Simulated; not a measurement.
# Ionisation potential and electron affinity of BO (GaSe-type monolayer), part 2 of 2

How far do hybrids and GW move each band edge of BO (GaSe-type monolayer) on an absolute scale?

Density functionals and G0W0, plane waves, PAW, Coulomb interaction cut off across the vacuum. Known limits of the many-body steps: not at the basis limit; coarse mesh for a sheet.

So far. Step 5 (PBE0, 6×6×1 mesh): The gap stands +2.29 eV against PBE. Step 6 (G0W0@PBE, 56 bands, 9×9×1 mesh): The gap on the mesh goes from 4.86 eV to 7.82 eV, a correction of +2.96 eV, though a band edge has moved to another state. The start differs from the 4.79 eV found before because this mesh misses an edge.

## 7. G0W0@PBE, 143 bands, 9×9×1 mesh

Level of this step: G0W0 on PBE, plane waves, PAW; PAW set soft_1.

Bands and screening cutoff are moved together, since each hides the error of the other.

File input.yaml:

```yaml
crystal:
  lattice:
    - [2.442226206, 0.0, 0.0]
    - [-1.221113103, 2.1150299362, 0.0]
    - [0.0, 0.0, 29.0]
  atoms:
    - { symbol: B, position: [0.3333333333, 0.6666666667, 0.5305535553] }
    - { symbol: B, position: [0.3333333333, 0.6666666667, 0.4694464447] }
    - { symbol: O, position: [0.6666666667, 0.3333333333, 0.5503965249] }
    - { symbol: O, position: [0.6666666667, 0.3333333333, 0.4496034751] }
  periodic: [true, true, false]
kpoints:
  mp_grid: { grid: [9, 9, 1] }
hamiltonian:
  xc: pbe
  pseudopotentials: { kind: paw, paw: { folder: soft_1 } }
scf:
  occupations: { method: fixed }
gw:
  n_empty_bands: 134
  ecut_chi: 54.0
  qp_bands: [v2, c2]
  qp_kpoints: band_edges
  screening: { model: contour_deformation }
```

Launch:

```console
$ dft run input.yaml --threads 4 --pin off --max-ram 17510MiB --backend cpu --events-out ev --progress --plain --runs-dir out
```

Numbers of over 12 decimals in the logs are rounded to 6 here.

The log of the run:

```text
[...]
Crystal: 4 atoms, lattice volume = 149.796 Å³
Basis set: ecut = 420 eV, 2839 PW (Γ)
Bands: 13, of which v1, the nominal top of the filled ones, is band 9 counted from 1 (8 counted from 0)
Symmetry: 12 space group operations
[...]
k-points: 12 of 81 (time reversal used)
[...]
1    11     -0.0182    -1.5504    -1.1624    -3.2286  0.9380     0.4986     0.4975  root
[...]
11     8     -9.8849   -27.2753     5.0148   -20.7789  0.7955   -11.3940   -11.3664  root
    11     9     -8.1959   -18.9210     2.8068   -14.9006  0.8124    -9.4269    -9.4095  root
    11    10     -1.6525    -9.1492    -3.3992   -14.3201  0.8423     0.1433     0.1192  root
    11    11      2.9361    -9.4867    -4.7116   -16.4559  0.7819     5.1298     5.1938  root
[key lines of the parts left out:]
SCF converged after 8 iterations
Free energy (F): -1448.705429 eV
Fermi energy:    -6.648476 eV
```

It took 34 s on 4 threads of Arm Neoverse V2, shared host; peak memory 0.74 GiB; 2.1 min of CPU time.

Numbers from this step:

* bands summed: 143
* plane waves in the screening matrix: 161
* G0W0 gap on the mesh: 7.758 eV
* k of the valence top: 0.1111, 0.1111, 0
* k of the conduction bottom: 0, 0, 0
* starting gap on the mesh: 4.860 eV
* least direct G0W0 gap on the computed points: 8.142 eV

Against the run with 9×9×1 mesh, 47 empty bands, screening to 27 eV, PAW set soft_1 files, the gap moves by −0.06 eV.

## 8. G0W0@PBE, 299 bands, 9×9×1 mesh

input.yaml, as its differences from that of step 7:

```diff
@@ -18,5 +18,6 @@
   occupations: { method: fixed }
+  convergence: { dr2_threshold: 1.0e-10 }
 gw:
-  n_empty_bands: 134
-  ecut_chi: 54.0
+  n_empty_bands: 290
+  ecut_chi: 90.0
   qp_bands: [v2, c2]
```

The log of the run:

```text
[...]
Crystal: 4 atoms, lattice volume = 149.796 Å³
Basis set: ecut = 420 eV, 2839 PW (Γ)
Bands: 13, of which v1, the nominal top of the filled ones, is band 9 counted from 1 (8 counted from 0)
Symmetry: 12 space group operations
[...]
k-points: 12 of 81 (time reversal used)
[...]
1    11     -0.0183    -1.5506    -1.1793    -3.2290  0.9372     0.4818     0.4808  root
[...]
11     8     -9.8852   -27.2754     4.9344   -20.7790  0.7896   -11.4775   -11.4472  root
    11     9     -8.1964   -18.9211     2.4867   -14.9006  0.8062    -9.7597    -9.7302  root
    11    10     -1.6529    -9.1492    -3.5975   -14.3201  0.8385    -0.0613    -0.0795  root
    11    11      2.9356    -9.4867    -4.9461   -16.4559  0.7772     4.8870     4.9588  root
[key lines of the parts left out:]
SCF converged after 10 iterations
Free energy (F): -1448.705429 eV
Fermi energy:    -6.648895 eV
```

Run time: 2.4 min. Hardware: 4 threads; peak memory 1.5 GiB.

This step gave:

```
bands summed                                 : 299
plane waves in the screening matrix          : 255
G0W0 gap on the mesh                         : 7.761 eV
k of the valence top                         : 0.1111, 0.1111, 0
k of the conduction bottom                   : 0, 0.4444, 0
starting gap on the mesh                     : 4.859 eV
least direct G0W0 gap on the computed points : 8.292 eV
```

Against the run with 9×9×1 mesh, 134 empty bands, screening to 54 eV, PAW set soft_1 files, the gap moves by +0.002 eV.

## 9. G0W0@PBE, 542 bands, 9×9×1 mesh

input.yaml, as its differences from that of step 8:

```diff
@@ -18,6 +18,5 @@
   occupations: { method: fixed }
-  convergence: { dr2_threshold: 1.0e-10 }
 gw:
-  n_empty_bands: 290
-  ecut_chi: 90.0
+  n_empty_bands: 533
+  ecut_chi: 135.0
   qp_bands: [v2, c2]
```

The log of the run:

```text
[...]
Crystal: 4 atoms, lattice volume = 149.796 Å³
Basis set: ecut = 420 eV, 2839 PW (Γ)
Bands: 13, of which v1, the nominal top of the filled ones, is band 9 counted from 1 (8 counted from 0)
Symmetry: 12 space group operations
[...]
k-points: 12 of 81 (time reversal used)
[...]
1    11     -0.0182    -1.5504    -1.1910    -3.2286  0.9373     0.4699     0.4689  root
[...]
11     8     -9.8849   -27.2753     4.7608   -20.7789  0.7867   -11.6584   -11.6204  root
    11     9     -8.1959   -18.9210     2.2729   -14.9006  0.8049    -9.9829    -9.9435  root
    11    10     -1.6525    -9.1492    -3.7312   -14.3201  0.8371    -0.1979    -0.2129  root
    11    11      2.9361    -9.4867    -5.1420   -16.4559  0.7735     4.7068     4.7633  root
[key lines of the parts left out:]
SCF converged after 8 iterations
Free energy (F): -1448.705429 eV
Fermi energy:    -6.648476 eV
```

Run time: 11 min. Hardware: 4 threads; peak memory 3.5 GiB; 43 min of CPU time.

This step gave:

```yaml
bands_summed: 542
plane_waves_in_the_screening_matrix: 517
g0w0_gap_on_the_mesh: 7.831 eV
k_of_the_valence_top: 0.1111, 0.1111, 0
k_of_the_conduction_bottom: 0, 0.4444, 0
starting_gap_on_the_mesh: 4.860 eV
least_direct_g0w0_gap_on_the_computed_points: 8.485 eV
```

Against the run with 9×9×1 mesh, 290 empty bands, screening to 90 eV, PAW set soft_1 files, the gap moves by +0.07 eV.

## 10. Edges on one scale

Energies in eV below the vacuum level of the top face. Times are wall times on 4 threads of Arm Neoverse V2, shared host, good to a factor of about two.

| level | mesh | ionisation potential | electron affinity | difference | time |
| --- | --- | --- | --- | --- | --- |
| PBE | 9×9×1 | 6.65 | 1.86 | 4.79 | 2 s |
| r2SCAN | 12×12×1 | 6.94 | 1.61 | 5.33 | 3.6 s |
| HSE06 | 6×6×1 | 7.69 | 1.40 | 6.29 | 18 s |
| PBE0 | 6×6×1 | 8.10 | 1.02 | 7.08 | 18 s |
| G0W0@PBE, 56 bands | 9×9×1 | 7.82 | 0.00 | 7.82 | 13 s |
| G0W0@PBE, 143 bands | 9×9×1 | 7.77 | 0.01 | 7.76 | 34 s |
| G0W0@PBE, 299 bands | 9×9×1 | 7.96 | 0.20 | 7.76 | 2.4 min |
| G0W0@PBE, 542 bands | 9×9×1 | 8.17 | 0.34 | 7.83 | 11 min |

## 11. What came out

```yaml
pbe: IP 6.65 eV, EA 1.86 eV
r2scan: IP 6.94 eV, EA 1.61 eV
hse06: IP 7.69 eV, EA 1.40 eV
pbe0: IP 8.10 eV, EA 1.02 eV
g0w0_pbe_542_bands_short_of_the_band_limit: IP 8.17 eV, EA 0.34 eV
estimated_g0w0_limit: IP 8.44 eV, EA 0.52 eV
known_limits: not at the basis limit; coarse mesh for a sheet
```

**Reading.** From 56 to 542 bands the ionisation potential grows by +0.36 eV while the gap changes by +0.01 eV. A line in one over the bands estimates limits of 8.44 eV and 0.52 eV; the pair below gives 8.13 eV for the first, so the estimate is still climbing and is likely low. The 9×9×1 mesh misses a band edge: over a band path and the mesh of a run apart the PBE gap is 4.79 eV, so the G0W0 gap over the zone may lie about 0.07 eV below its value on the mesh. Absolute G0W0 levels, the valence edge above all, usually converge more slowly with bands than the gap, and all values hold for this one mesh. The mesh in the plane is coarse for a sheet; gap and any exciton binding can still move on denser ones.

[Paths, hosts, dates, memory and timing lines, banners, echoed tables and standing remarks are left out of the program output.]

[Logs are printed without paths, hosts, clocks, repeated set-up lines and the standing remarks that a program may print on its own settings, such as how far it seeks lower states.]

[Runs of the session that timed out or met a known fault of the program may be left out.]

[Cells called generated may have been cut or substituted from an entry of the Crystallography Open Database or the Materials Project.]

[Hosts, paths, dates, database ids (printed as entryN), source tags and the programs' standing remarks are cut or masked in the printed files.]
